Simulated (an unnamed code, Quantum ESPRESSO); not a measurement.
# Mode couplings of Tc (P6_3/mmc) in a second program

Wanted: phonons, linewidths and couplings of Tc (P6_3/mmc) from a second program. The first relaxation steps of the session are not shown, so no cell shown is the starting entry, unless a step says so.

Main program and level: the unnamed code and Quantum ESPRESSO 7.5; DFT PBE, scalar-relativistic, plane waves, PAW, in the first sound run; inputs show where later runs differ.

### Step 1. The cell after earlier relaxation steps

It takes space group P6_3/mmc (No. 194, hexagonal). The conventional cell has a = 2.751 Å, b = 2.751 Å, c = 4.403 Å, α = 90.00°, β = 90.00°, γ = 120.00°. Nearest to Tc lie 12 Tc at 2.71 to 2.75 Å.

### Step 2. Relaxing tightly for phonons

Residual forces and stress shift phonon frequencies, so the cell is relaxed again, with tight thresholds and the mesh and smearing of this input. Earlier relaxation steps are not shown.

input.yaml reads:

```yaml
crystal:
  lattice:
    - [2.7513499427, 0.0, 0.0]
    - [-1.3756749714, 2.3827389451, 0.0]
    - [0.0, 0.0, 4.4033544208]
  atoms:
    - { symbol: Tc, position: [0.3333333333, 0.6666666667, 0.25] }
    - { symbol: Tc, position: [0.6666666667, 0.3333333333, 0.75] }
kpoints:
  mp_grid: { grid: [12, 12, 8] }
hamiltonian:
  xc: pbe
scf:
  occupations: { method: methfessel_paxton, width: 0.2 }
output:
  forces: true
  stress: true
  eigenvalues: true
relax:
  adjacent_minimum: "off"
  f_tol: 0.001
  max_steps: 60
  cell: { stress_tol: 0.01 }
```

On the command line:

```console
$ dft run input.yaml --threads 4 --pin off --max-ram 8192MiB --backend cpu --events-out ev --progress --plain --runs-dir out
```

Numbers of over 12 decimals in the logs are rounded to 6 here.

Log:

```text
[the first part of the log is left out]
  E_hartree    = 644.922200
  E_xc         = -479.034540
  E_vxc        = -589.984615  (∫ρ·V_xc dr)
  E_paw        = -6556.516713  (= ΣΔE_a)
  E_vpaw       = -240.629810  (= ΣTr[D̂ρ^β])
  E_aug_tail   = -0.000060  (compensation charges beyond the density's cutoff)
  E_ewald      = -3843.192313
  E_smearing   = -0.000187  (= −TS)
  E_closure    = 0.000000  (closes the sum)
  Σ components = -10796.085559   (vs F -10796.085559, Δ=0.00e0)
--- Forces (eV/Å), atoms counted from 1 ---
  atom   1  Tc    -0.00000000    -0.00000000     0.00000000
  atom   2  Tc     0.00000000     0.00000000     0.00000000
  max |Σ_I F_I| component: 9.25e-18 eV/Å
--- Stress (GPa, compression-positive) ---
       -0.000369      -0.000000       0.000000
       -0.000000      -0.000369       0.000000
        0.000000       0.000000       0.001103
  P = ⅓ Tr σ = 0.0001 GPa (0.001 kbar)
--- Band table (eV; the first three rows and the last of 95) ---
  k-point 0: bands = ["-44.6475", "-44.4129", "-17.2523", "-16.1771", "-16.1771", "-15.9932", "-15.9932", "-15.9480", "14.8705", "16.7682", "20.6079", "20.6079", "20.6994", "21.3215", "21.3215", "22.0028", "22.0028", "23.8155", "24.6466"]
  k-point 1: bands = ["-44.6387", "-44.4220", "-17.2052", "-16.1701", "-16.1701", "-16.0005", "-16.0002", "-16.0002", "15.0416", "16.8202", "20.5207", "20.5207", "20.6083", "21.2192", "21.2192", "22.2328", "22.2328", "23.3121", "24.6579"]
  k-point 2: bands = ["-44.6137", "-44.4478", "-17.0702", "-16.1504", "-16.1504", "-16.1488", "-16.0203", "-16.0203", "15.5222", "16.9429", "20.3825", "20.3956", "20.3956", "20.9711", "20.9711", "22.1753", "22.7645", "22.7645", "24.6204"]
  k-point 94: bands = ["-44.3805", "-44.3805", "-16.9896", "-16.9896", "-16.7120", "-16.7120", "-16.1800", "-16.1800", "18.3493", "18.3493", "18.8997", "18.8997", "20.3812", "20.3812", "22.0497", "22.0497", "24.7138", "24.7138", "31.3940"]
--- Relaxed structure (3 steps of the walk, 2 accepted, 1 SCFs on fresh bases) ---
  F+E_penalty+E_count = -10796.08555894 eV   max|allowed force component| = 3.701e-17 eV/Å   (the final SCF, on the basis selected at the relaxed cell)
  cell:  # Å, volume = 28.8629 Å³
    - [2.751168, 2.8865657391503718e-11, 0]
    - [-1.375584, 2.382582, 0]
    - [0, 0, 4.403266]
  atoms:
    - { symbol: Tc, position: [0.333333, 0.666667, 0.25] }
    - { symbol: Tc, position: [0.666667, 0.333333, 0.750000] }
```

It took 3.9 s on 4 threads of Arm Neoverse V1, shared host; peak memory 0.36 GiB; 14 s of CPU time.

Little changed from the start: no atom moved by 0.005 Å and no cell edge by 0.1 %.

This step gave:

| Quantity | Value |
| --- | --- |
| pressure | 1.22e-4 GPa |
| volume per atom | 14.43 Å³ |
| metallic on mesh | yes |
| gap on the k-mesh | 0 eV |

The largest force is now zero by symmetry and the largest stress component 0.0011 GPa.

### Step 3. Second program, ground state

ph.x needs a tightly converged ground state on the same k mesh; the cell is that of the step before.

This step: DFT PBE, scalar-relativistic, plane waves, GBRV ultrasoft pseudopotentials (Quantum ESPRESSO 7.5).

pw.in reads:

```
&control
   calculation = 'scf'
   prefix = 'x'
   outdir = './tmp'
   pseudo_dir = './pseudo'
   tprnfor = .true.
   tstress = .true.
/
&system
   ibrav = 4
   celldm(1) = 5.19895458
   celldm(3) = 1.60050761
   nat = 2
   ntyp = 1
   ecutwfc = 45.0
   ecutrho = 360.0
   occupations = 'smearing'
   smearing = 'fd'
   degauss = 0.00734986
   nbnd = 25
/
&electrons
   conv_thr = 1.0d-11
   mixing_beta = 0.5
/
ATOMIC_SPECIES
 Tc     97.9072  Tc.upf
ATOMIC_POSITIONS crystal
 Tc     0.333333333   0.666666667   0.250000000
 Tc     0.666666667   0.333333333   0.750000000
K_POINTS automatic
 12 12 6 0 0 0
```

On the command line:

```console
$ OMP_NUM_THREADS=1 mpirun -n 4 pw.x -nk 4 -in pw.in > pw.x.log
```

Log:

```text
Program PWSCF v.7.5

     This program is part of the open-source Quantum ESPRESSO suite
     for quantum simulation of materials; please cite
         "P. Giannozzi et al., J. Phys.:Condens. Matter 21 395502 (2009);
         "P. Giannozzi et al., J. Phys.:Condens. Matter 29 465901 (2017);
         "P. Giannozzi et al., J. Chem. Phys. 152 154105 (2020);
     in publications or presentations arising from this work. More details at

     G-vector sticks info
     --------------------
     sticks:   dense  smooth     PW     G-vecs:    dense   smooth      PW
     Sum         673     337    109                22491     7943    1449

     Using Slab Decomposition

     bravais-lattice index     =            4
     lattice parameter (alat)  =       5.1990  a.u.
     unit-cell volume          =     194.7764 (a.u.)^3
     number of atoms/cell      =            2
     number of atomic types    =            1
     number of electrons       =        30.00
     number of Kohn-Sham states=           25
     kinetic-energy cutoff     =      45.0000  Ry
     charge density cutoff     =     360.0000  Ry
     scf convergence threshold =      1.0E-11
     mixing beta               =       0.5000
     number of iterations used =            8  plain     mixing
     Exchange-correlation= SLA  PW   PBE  PBE
                           (   1   4   3   4   0   0   0)

     celldm(1)=   5.198955  celldm(2)=   0.000000  celldm(3)=   1.600508
     celldm(4)=   0.000000  celldm(5)=   0.000000  celldm(6)=   0.000000

     crystal axes: (cart. coord. in units of alat)
               a(1) = (   1.000000   0.000000   0.000000 )
               a(2) = (  -0.500000   0.866025   0.000000 )
               a(3) = (   0.000000   0.000000   1.600508 )

     reciprocal axes: (cart. coord. in units 2 pi/alat)
               b(1) = (  1.000000  0.577350 -0.000000 )
               b(2) = (  0.000000  1.154701  0.000000 )
               b(3) = (  0.000000 -0.000000  0.624802 )

     PseudoPot. # 1 for Tc read from file:
     ./pseudo/Tc.upf
     Pseudo is Ultrasoft + core correction, Zval = 15.0
     Using radial grid of  965 points,  6 beta functions with:
                l(1) =   0
                l(2) =   0
                l(3) =   1
                l(4) =   1
                l(5) =   2
                l(6) =   2
     Q(r) pseudized with  8 coefficients,  rinner =    1.300   1.300   1.300
                                                       1.300   1.300

     atomic species   valence    mass     pseudopotential
     Tc               15.00    97.90720     Tc( 1.00)

     24 Sym. Ops., with inversion, found (12 have fractional translation)

   Cartesian axes

     site n.     atom                  positions (alat units)
         1        Tc     tau(   1) = (  -0.0000000   0.5773503   0.4001269  )
         2        Tc     tau(   2) = (   0.5000000   0.2886751   1.2003807  )

     number of k points=    76  Fermi-Dirac smearing, width (Ry)=  0.0073
                       cart. coord. in units 2pi/alat
        k(    1) = (   0.0000000   0.0000000   0.0000000), wk =   0.0023148
        k(    2) = (   0.0000000   0.0000000   0.1041336), wk =   0.0046296
        k(    3) = (   0.0000000   0.0000000   0.2082673), wk =   0.0046296
        k(    4) = (   0.0000000   0.0000000  -0.3124009), wk =   0.0023148
        k(    5) = (   0.0000000   0.0962250   0.0000000), wk =   0.0138889
        k(    6) = (   0.0000000   0.0962250   0.1041336), wk =   0.0277778
        k(    7) = (   0.0000000   0.0962250   0.2082673), wk =   0.0277778
        k(    8) = (   0.0000000   0.0962250  -0.3124009), wk =   0.0138889
        k(    9) = (   0.0000000   0.1924501   0.0000000), wk =   0.0138889
        k(   10) = (   0.0000000   0.1924501   0.1041336), wk =   0.0277778
        k(   11) = (   0.0000000   0.1924501   0.2082673), wk =   0.0277778
        k(   12) = (   0.0000000   0.1924501  -0.3124009), wk =   0.0138889
        k(   13) = (   0.0000000   0.2886751   0.0000000), wk =   0.0138889
        k(   14) = (   0.0000000   0.2886751   0.1041336), wk =   0.0277778
        k(   15) = (   0.0000000   0.2886751   0.2082673), wk =   0.0277778
        k(   16) = (   0.0000000   0.2886751  -0.3124009), wk =   0.0138889
[...]
k(   69) = (   0.2500000   0.5292377   0.0000000), wk =   0.0277778
        k(   70) = (   0.2500000   0.5292377   0.1041336), wk =   0.0555556
        k(   71) = (   0.2500000   0.5292377   0.2082673), wk =   0.0555556
        k(   72) = (   0.2500000   0.5292377  -0.3124009), wk =   0.0277778
        k(   73) = (   0.3333333   0.5773503   0.0000000), wk =   0.0046296
        k(   74) = (   0.3333333   0.5773503   0.1041336), wk =   0.0092593
        k(   75) = (   0.3333333   0.5773503   0.2082673), wk =   0.0092593
        k(   76) = (   0.3333333   0.5773503  -0.3124009), wk =   0.0046296

     Dense  grid:    22491 G-vectors     FFT dimensions: (  32,  32,  54)

     Smooth grid:     7943 G-vectors     FFT dimensions: (  24,  24,  36)

     Check: negative core charge=   -0.000053

     Initial potential from superposition of free atoms

     starting charge      27.9999, renormalised to      30.0000

     negative rho (up, down):  2.687E-01 0.000E+00
     Starting wfcs are   26 randomized atomic wfcs

     Self-consistent Calculation

     iteration #  1     ecut=    45.00 Ry     beta= 0.50
     Davidson diagonalization with overlap
     ethr =  1.00E-02,  avg # of iterations =  5.5

     negative rho (up, down):  2.649E-01 0.000E+00

     total energy              =    -348.14989909 Ry
     estimated scf accuracy    <       2.07556547 Ry

     iteration #  2     ecut=    45.00 Ry     beta= 0.50
     Davidson diagonalization with overlap
     ethr =  6.92E-03,  avg # of iterations =  2.0

     negative rho (up, down):  2.658E-01 0.000E+00

     total energy              =    -348.55615759 Ry
     estimated scf accuracy    <       0.00241518 Ry

     iteration #  3     ecut=    45.00 Ry     beta= 0.50
     Davidson diagonalization with overlap
     ethr =  8.05E-06,  avg # of iterations =  5.9

     negative rho (up, down):  2.647E-01 0.000E+00

     total energy              =    -348.55782113 Ry
     estimated scf accuracy    <       0.00090376 Ry

     iteration #  4     ecut=    45.00 Ry     beta= 0.50
     Davidson diagonalization with overlap
     ethr =  3.01E-06,  avg # of iterations =  2.0

     negative rho (up, down):  2.644E-01 0.000E+00

     total energy              =    -348.55798379 Ry
     estimated scf accuracy    <       0.00039722 Ry

[...]
Davidson diagonalization with overlap
     ethr =  7.33E-13,  avg # of iterations =  3.8

     negative rho (up, down):  2.643E-01 0.000E+00

     total energy              =    -348.55807336 Ry
     estimated scf accuracy    <          2.6E-11 Ry

     iteration # 10     ecut=    45.00 Ry     beta= 0.50
     Davidson diagonalization with overlap
     ethr =  1.00E-13,  avg # of iterations =  2.0

     negative rho (up, down):  2.643E-01 0.000E+00

     End of self-consistent calculation

          k = 0.0000 0.0000 0.0000 (   989 PWs)   bands (ev):

   -44.3619 -44.1278 -16.9534 -15.8817 -15.8817 -15.6982 -15.6982 -15.6522
    15.1878  17.0905  20.9295  20.9295  21.0217  21.6428  21.6428  22.3247
    22.3247  24.1337  24.9668  24.9668  33.4421  36.6626  38.7949  39.7340
    44.8980

          k = 0.0000 0.0000 0.1041 (  1002 PWs)   bands (ev):

   -44.3465 -44.1438 -16.8706 -15.8695 -15.8695 -15.7443 -15.7106 -15.7106
    15.4882  17.1790  20.7955  20.7955  20.8653  21.4685  21.4685  22.7099
    22.7099  23.2899  24.9776  24.9776  34.5894  36.1441  38.9315  39.9524
    42.8264

          k = 0.0000 0.0000 0.2083 (  1026 PWs)   bands (ev):

   -44.3043 -44.1873 -16.6416 -15.9920 -15.8362 -15.8362 -15.7444 -15.7444
    16.2782  17.3288  20.5502  20.6852  20.6852  21.1034  21.1034  21.6868
    23.5043  23.5043  24.8250  24.8250  35.8694  36.8440  37.8817  41.3341
    42.1161

          k = 0.0000 0.0000-0.3124 (  1014 PWs)   bands (ev):

   -44.2460 -44.2460 -16.3214 -16.3214 -15.7904 -15.7904 -15.7904 -15.7904
    17.1063  17.1063  20.6091  20.6091  20.7947  20.7947  20.7947  20.7947
    24.3033  24.3033  24.3033  24.3033  36.3019  36.3019  40.1663  40.1663
    42.6649

          k = 0.0000 0.0962 0.0000 (  1013 PWs)   bands (ev):

   -44.3497 -44.1226 -16.9259 -15.9431 -15.9018 -15.7615 -15.7068 -15.6640
    15.4443  17.2978  20.4660  21.1498  21.3973  21.5292  21.8475  21.9822
    22.1533  22.9771  25.0744  26.5249  33.4051  37.1618  39.1134  40.1510
    42.6687

          k = 0.0000 0.0962 0.1041 (  1000 PWs)   bands (ev):

   -44.3347 -44.1380 -16.8480 -15.9286 -15.8889 -15.8152 -15.7200 -15.7112
[...]
41.9780

          k = 0.0000 0.0962 0.2083 (  1013 PWs)   bands (ev):

[...]
41.8340

          k = 0.0000 0.0962-0.3124 (  1002 PWs)   bands (ev):

[...]
42.2314

          k = 0.0000 0.1925 0.0000 (  1011 PWs)   bands (ev):

[...]
41.0026

          k = 0.0000 0.1925 0.1041 (  1005 PWs)   bands (ev):

[...]
41.7406

          k = 0.0000 0.1925 0.2083 (   997 PWs)   bands (ev):

[...]
42.0252

          k = 0.0000 0.1925-0.3124 (   996 PWs)   bands (ev):

[...]
41.8866

          k = 0.0000 0.2887 0.0000 (  1004 PWs)   bands (ev):

[...]
41.4288

          k = 0.0000 0.2887 0.1041 (   993 PWs)   bands (ev):

[...]
40.4542

          k = 0.0000 0.2887 0.2083 (   996 PWs)   bands (ev):

[...]
41.2219

          k = 0.0000 0.2887-0.3124 (   996 PWs)   bands (ev):

[...]
42.6160

          k = 0.0000 0.3849 0.0000 (   994 PWs)   bands (ev):

[...]
k = 0.0000 0.3849 0.1041 (   987 PWs)   bands (ev):

[...]
k = 0.0000 0.3849 0.2083 (   989 PWs)   bands (ev):

[...]
k = 0.0000 0.3849-0.3124 (   988 PWs)   bands (ev):

[...]
k = 0.0000 0.4811 0.0000 (   976 PWs)   bands (ev):

[...]
k = 0.0000 0.4811-0.3124 (   984 PWs)   bands (ev):

[...]
k = 0.0000-0.5774 0.0000 (   996 PWs)   bands (ev):

[...]
k = 0.0000-0.5774 0.1041 (   984 PWs)   bands (ev):

[...]
k = 0.0000-0.5774 0.2083 (   982 PWs)   bands (ev):

[...]
k = 0.0000-0.5774-0.3124 (   984 PWs)   bands (ev):

[...]
k = 0.0833 0.1443-0.3124 (  1002 PWs)   bands (ev):

[...]
k = 0.0833 0.2406-0.3124 (   998 PWs)   bands (ev):

[...]
k = 0.0833 0.3368-0.3124 (   996 PWs)   bands (ev):

[...]
k = 0.0833 0.4330-0.3124 (   998 PWs)   bands (ev):

[...]
k = 0.0833 0.5292-0.3124 (   988 PWs)   bands (ev):

[...]
k = 0.1667 0.2887-0.3124 (   992 PWs)   bands (ev):

[...]
k = 0.1667 0.3849-0.3124 (   996 PWs)   bands (ev):

[...]
k = 0.1667 0.4811-0.3124 (   992 PWs)   bands (ev):

[...]
k = 0.1667 0.5774-0.3124 (   988 PWs)   bands (ev):

[...]
k = 0.2500 0.4330 0.1041 (   989 PWs)   bands (ev):

[...]
k = 0.2500 0.4330 0.2083 (   995 PWs)   bands (ev):

[...]
k = 0.2500 0.4330-0.3124 (   998 PWs)   bands (ev):

[...]
k = 0.2500 0.5292 0.0000 (   980 PWs)   bands (ev):

[...]
38.6045

          k = 0.2500 0.5292 0.1041 (   986 PWs)   bands (ev):

[...]
38.7105

          k = 0.2500 0.5292 0.2083 (   991 PWs)   bands (ev):

[...]
39.9148

          k = 0.2500 0.5292-0.3124 (   994 PWs)   bands (ev):

[...]
41.0670

          k = 0.3333 0.5774 0.0000 (   996 PWs)   bands (ev):

[...]
38.4636

          k = 0.3333 0.5774 0.1041 (   981 PWs)   bands (ev):

[...]
17.9738  18.9931  18.9931  19.6044  20.6253  20.6253  22.3472  24.4396
    24.8431  24.8431  30.5935  30.5935  31.1221  36.2459  36.6828  36.6828
    39.1858

          k = 0.3333 0.5774 0.2083 (   996 PWs)   bands (ev):

   -44.0957 -44.0957 -16.6453 -16.6453 -16.5163 -16.3128 -15.9345 -15.9345
    18.5534  18.7756  18.7756  19.5667  20.6742  20.6742  22.2222  23.1842
    24.9851  24.9851  31.2146  31.2146  32.6090  35.1867  35.1867  35.2280
    41.0119

          k = 0.3333 0.5774-0.3124 (   996 PWs)   bands (ev):

   -44.0956 -44.0956 -16.6920 -16.6920 -16.4154 -16.4154 -15.8841 -15.8841
    18.6726  18.6726  19.2211  19.2211  20.7024  20.7024  22.3703  22.3703
    25.0337  25.0337  31.7110  31.7110  34.0396  34.0396  34.4252  34.4252
    42.6552

     the Fermi energy is    22.4603 ev

!    total energy              =    -348.55807336 Ry
     estimated scf accuracy    <          2.5E-12 Ry
     smearing contrib. (-TS)   =      -0.00523166 Ry
     internal energy E=F+TS    =    -348.55284170 Ry

     The total energy is F=E-TS. E is the sum of the following terms:
     one-electron contribution =     -46.42197020 Ry
     hartree contribution      =      44.44853432 Ry
     xc contribution           =     -64.10998052 Ry
     ewald contribution        =    -282.46942530 Ry

     convergence has been achieved in  10 iterations

     negative rho (up, down):  2.643E-01 0.000E+00

     Forces acting on atoms (cartesian axes, Ry/au):

     atom    1 type  1   force =     0.00000000    0.00000000    0.00000000
     atom    2 type  1   force =     0.00000000    0.00000000    0.00000000

     Total force =     0.000000     Total SCF correction =     0.000000

     Computing stress (Cartesian axis) and pressure

     negative rho (up, down):  2.643E-01 0.000E+00
          total   stress  (Ry/bohr**3)                   (kbar)     P=       -1.79
   0.00000123  -0.00000000  -0.00000000            0.18       -0.00       -0.00
   0.00000000   0.00000123  -0.00000000            0.00        0.18       -0.00
   0.00000000  -0.00000000  -0.00003900            0.00       -0.00       -5.74

     Writing all to output data dir ./tmp/x.save/ :
     XML data file, charge density, pseudopotentials, collected wavefunctions

   JOB DONE.
```

This step gave:

```yaml
pressure: -0.1793 GPa
```

With these potentials, mesh and smearing the cell is at -0.18 GPa.

[end of part 1 of 4]

[Logs are printed without paths, hosts, clocks, repeated set-up lines and the standing remarks that a program may print on its own settings, such as how far it seeks lower states.]

[Hosts, paths, dates, database ids (printed as entryN), source tags and the programs' standing remarks are cut or masked in the printed files.]
